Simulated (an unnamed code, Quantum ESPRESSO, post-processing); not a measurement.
# Calculated records

```cif
data_bru14n
_symmetry_space_group_name_H-M 'P 1'
_symmetry_Int_Tables_number 1
_cell_length_a 7.5000
_cell_length_b 7.5000
_cell_length_c 34.1250
_cell_angle_alpha 90.000
_cell_angle_beta 90.000
_cell_angle_gamma 90.000
_cell_volume 1919.53
loop_
_atom_site_label
_atom_site_type_symbol
_atom_site_fract_x
_atom_site_fract_y
_atom_site_fract_z
_atom_site_occupancy
Ru1 Ru 0.50000 0.50000 0.00000 1
Ru2 Ru 0.50000 0.50000 0.06593 1
Ru3 Ru 0.50000 0.50000 0.13187 1
Ru4 Ru 0.50000 0.50000 0.19780 1
Ru5 Ru 0.50000 0.50000 0.26374 1
Ru6 Ru 0.50000 0.50000 0.32967 1
Ru7 Ru 0.50000 0.50000 0.39560 1
B8 B 0.50000 0.50000 0.45086 1
N9 N 0.50000 0.50000 0.48837 1
Ru10 Ru 0.50000 0.50000 0.53846 1
Ru11 Ru 0.50000 0.50000 0.60440 1
Ru12 Ru 0.50000 0.50000 0.67033 1
Ru13 Ru 0.50000 0.50000 0.73626 1
Ru14 Ru 0.50000 0.50000 0.80220 1
Ru15 Ru 0.50000 0.50000 0.86813 1
Ru16 Ru 0.50000 0.50000 0.93407 1
_calc_subject 'Ballistic transmission: BN in line between two Ru chains'
_calc_method 'plane-wave DFT, PBEsol, GBRV ultrasoft pseudopotentials (and 3 further levels or steps)'
_calc_program 'Quantum ESPRESSO 7.5, the unnamed code and post-processing'
_calc_settings_of_one_run 'cutoff 34 Ry, smearing, Marzari-Vanderbilt smearing, smearing width 0.01 Ry, SCF threshold 1.00e-7 Ry, gbrv-pbesol-1.5 potentials, 1×1×3 k-mesh, mpi ranks 4, pools 1, omp threads 1'
_calc_notes 'The program’s warnings: large negative density. The geometry is as built, not relaxed, and the leads are short. The chain ran without spin polarisation; chains of d metals can be magnetic. A semilocal barrier gap is too small, so real barriers mostly pass less.'
_calc_conductance_from_t_at_the_fermi_level_a_cell '1.60 G₀'
_calc_lead_channels_per_spin '6.00'
_calc_the_same_conductance_by_dft '1.60 G₀'
```

Measured cost of this study's runs, whether or not they are used above (PBEsol, BRu14N, 16 atoms), on shared hosts:

| program | run | k-mesh | cutoff | hardware | wall time |
| --- | --- | --- | --- | --- | --- |
| unnamed code | SCF and transmission | 1×1×4 | 420 eV | 4 threads of Arm Neoverse V2 | 52 s |

Each time is that of one step. Some steps read the files of earlier runs, which need not all be listed here.

[Logs are printed without paths, hosts, clocks, repeated set-up lines and the standing remarks that a program may print on its own settings, such as how far it seeks lower states.]

[Hosts, paths, dates, database ids (printed as entryN), source tags and the programs' standing remarks are cut or masked in the printed files.]

[Maps of the electrostatic potential energy from the unnamed code leave out the sawtooth potential of an applied field or a dipole correction, so their vacuum need not be flat; planar profiles and work functions include it.]
